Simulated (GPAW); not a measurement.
## Energy mapping worked by hand: 1 ML Fe on Ta(110), 3 substrate layers

Can a spin model with one coupling foretell the energy of a further order of 1 ML Fe on Ta(110), 3 substrate layers?

Method: PBE; plane waves with GPAW's PAW setups, scalar-relativistic, in GPAW 26.7.0.

## Step 1: Set-up

The cell holds 4 atoms: 3 Ta and 1 Fe. Cell: a = 2.860 Å, b = 2.860 Å, c = 20.794 Å, α = 90.0°, β = 90.0°, γ = 109.5°. pseudomorphic film on the substrate's lattice, hard-sphere layer spacings, unrelaxed, 14 A of vacuum. Vacuum lies along c.

Coordinates:

```cif
data_structure
_symmetry_space_group_name_H-M 'P 1'
_symmetry_Int_Tables_number 1
_cell_length_a 2.8601
_cell_length_b 2.8601
_cell_length_c 20.7941
_cell_angle_alpha 90.000
_cell_angle_beta 90.000
_cell_angle_gamma 109.471
_cell_volume 160.37
loop_
_atom_site_label
_atom_site_type_symbol
_atom_site_fract_x
_atom_site_fract_y
_atom_site_fract_z
_atom_site_occupancy
Ta1 Ta 0.00000 0.00000 0.33663 1
Ta2 Ta 0.50000 0.50000 0.44894 1
Ta3 Ta 0.00000 0.00000 0.56124 1
Fe4 Fe 0.50000 0.50000 0.66337 1
```

## Step 2: The parallel order

All energies count from this run.

Input file order1.py:

```python
import json
import numpy as np
from ase import Atoms
from ase.parallel import paropen, parprint
from gpaw import GPAW

atoms = Atoms(['Ta', 'Ta', 'Ta', 'Fe'],
    cell=[[1.65128, -2.335263, 0.0],
         [1.65128, 2.335263, 0.0],
         [0.0, 0.0, 20.794118]],
    scaled_positions=[[0.0, 0.0, 0.336634],
         [0.5, 0.5, 0.448938],
         [0.0, 0.0, 0.561242],
         [0.5, 0.5, 0.663366]],
    pbc=True,
    magmoms=[0.0, 0.0, 0.0, 2.8])
atoms.calc = GPAW(mode={'name': 'pw', 'ecut': 500},
    xc='PBE',
    kpts={'size': (12, 12, 1), 'gamma': True},
    occupations={'name': 'fermi-dirac', 'width': 0.05},
    convergence={'density': 1e-05, 'energy': 1e-05},
    maxiter=250,
    symmetry={'tolerance': 1e-4},
    txt='order1.txt')
e = atoms.get_potential_energy(force_consistent=True)
res = {'free_energy': e, 'energy_sigma0': atoms.get_potential_energy(), 'fermi_energy': atoms.calc.get_fermi_level()}
res['moments'] = atoms.get_magnetic_moments().tolist()
res['total'] = atoms.get_magnetic_moment()
parprint('site moments (muB):', np.round(res['moments'], 3))
parprint(f"total moment: {res['total']:.3f} muB")
parprint(f'free energy: {e:.6f} eV')
atoms.calc.write('order1.gpw')
with paropen('results.json', 'w') as f:
    json.dump(res, f)
```

The run is started by

```sh
OMP_NUM_THREADS=1 mpirun -n 4 gpaw python order1.py > order1.log
```

Numbers of over 12 decimals in the logs are rounded to 6 here.

The log of the run:

```text
site moments (muB): [-0.015 -0.02  -0.197  2.575]
total moment: 2.249 muB
free energy: -36.161037 eV

--- order1.txt ---
Input parameters:
  mode=PW(ecut=500),
  convergence={'density': 1e-05, 'energy': 1e-05},
  kpts=MonkhorstPack(size=(12, 12, 1), gamma=True),
  maxiter=250,
  occupations=Occupations(name='fermi-dirac', width=0.05),
  symmetry=Symmetry(tolerance=0.0001),
  xc=XC(name='PBE')

[...]
|         18 |         0.535 |     1.000 |         1.871 |     1.000 |
[...]
|         27 |         3.382 |     0.000 |         3.636 |     0.000 |
|         28 |         3.763 |     0.000 |         3.847 |     0.000 |
|         29 |         5.576 |     0.000 |         5.549 |     0.000 |
|        ... |               |           |               |           |
|         33 |         6.241 |     0.000 |         6.181 |     0.000 |

No gap
No difference between direct/indirect transitions

[key lines of the parts left out:]
Free energy:     -36.161037
Converged in 25 steps
dipole moment: (-23.734258, 0.000000, 0.068456)  # |e|*Ang
Fermi level: 2.329
```

Wall time 1.8 min (4 MPI ranks of Arm Neoverse V1, shared host); peak memory 1.1 GiB; 7.2 min of CPU time.

Spin moment in the augmentation sphere by atom:

| atom | spin moment in the augmentation sphere (μB) |
| --- | --- |
| Ta1 | -0.02 |
| Ta2 | -0.02 |
| Ta3 | -0.20 |
| Fe4 | 2.58 |

Numbers from this step:

- magnetization: 2.249 μB
- final state: ferromagnetic

After 25 cycles the largest moment stands at 2.58 μB.

## Step 3: The orders used for the fit

The other orders were run with the same settings, on meshes that hold the same points. Free energies (smearing 0.05 eV, its entropy term included) are divided by the number of Fe atoms; q is in fractions of the reciprocal vectors of the first run's cell.

| order | atoms | mesh | free energy (eV) | eV per Fe | largest moment (μB) |
| --- | --- | --- | --- | --- | --- |
| F + | 4 | 12×12×1 | -36.1610 | -36.1610 | 2.58 |
| AF q=(0,1/2,0) +- | 8 | 12×6×1 | -72.1637 | -36.0819 | 2.56 |

## Step 4: Counting neighbours

With E = −Σ J e_i·e_j over ordered pairs of unit vectors, turning a neighbour from parallel to opposed costs 2J a Fe atom. So an order lies 2 Σ n J over the parallel one, n being the opposed neighbours in each shell.

| shell | distance (Å) | neighbours | opposed in AF q=(0,1/2,0) +- | opposed in AF q=(1/2,1/2,0) +- |
| --- | --- | --- | --- | --- |
| J1 | 2.86 | 4 | 2 | 4 |
| J2 | 3.30 | 2 | 2 | 0 |

Only J1 is kept.

## Step 5: Solving

```
2 × 2 × J1 = +79.18 meV    (AF q=(0,1/2,0) +-)
J1 = +19.80 meV
```

## Step 6: The test

The couplings now give the orders that were left out:

```
2 × 4 × (+19.80) = +158.40 meV    (AF q=(1/2,1/2,0) +-)
```

The runs themselves:

| order | atoms | mesh | free energy (eV) | eV per Fe | largest moment (μB) | over the parallel order (meV) | foretold (meV) |
| --- | --- | --- | --- | --- | --- | --- | --- |
| AF q=(1/2,1/2,0) +- | 8 | 6×12×1 | -72.1605 | -36.0802 | 2.60 | +80.80 | +158.40 |

## Step 7: One more shell

The miss asks for the next shell, which takes one more order into the fit and leaves none for a test.

```
2 × 2 × J1 + 2 × 2 × J2 = +79.18 meV    (AF q=(0,1/2,0) +-)
2 × 4 × J1 = +80.80 meV    (AF q=(1/2,1/2,0) +-)
J1 = +10.10 meV
J2 = +9.70 meV
```

## Step 8: Results

```json
{"J1 (Fe–Fe at 2.86 Å)": "19.8 meV", "largest miss on the orders left out": "78 meV", "J1 with 2 shells": "10.1 meV", "J2 with 2 shells": "9.7 meV"}
```

**Reading.** The model misses the order left out by 78 meV, 96 % of the span of the orders, so it fails: these couplings alone don't describe the crystal. With the next shell added the couplings are J1 = +10.10 and J2 = +9.70 meV, untested. The first dropped shell that the test feels is J2 at 3.30 Å. The site moments spread by 1.4 % over the orders. In a metal couplings reach far, and the mesh was not tested. The couplings are effective ones: further shells with opposed neighbours are folded into them or show in the miss. No mean-field temperature is given: it needs a model that holds, an unfrustrated order and couplings in all three dimensions.

[Logs and program files are shortened in this print: banners, set-up blocks, solver, clock and traceback lines can be left out without a mark of their own.]

[Logs are printed without paths, hosts, clocks, repeated set-up lines and the standing remarks that a program may print on its own settings, such as how far it seeks lower states.]

[Hosts, paths, dates, database ids (printed as entryN), source tags and the programs' standing remarks are cut or masked in the printed files.]

[Where a cell is said to come from a database of computed structures, the database is the Materials Project.]
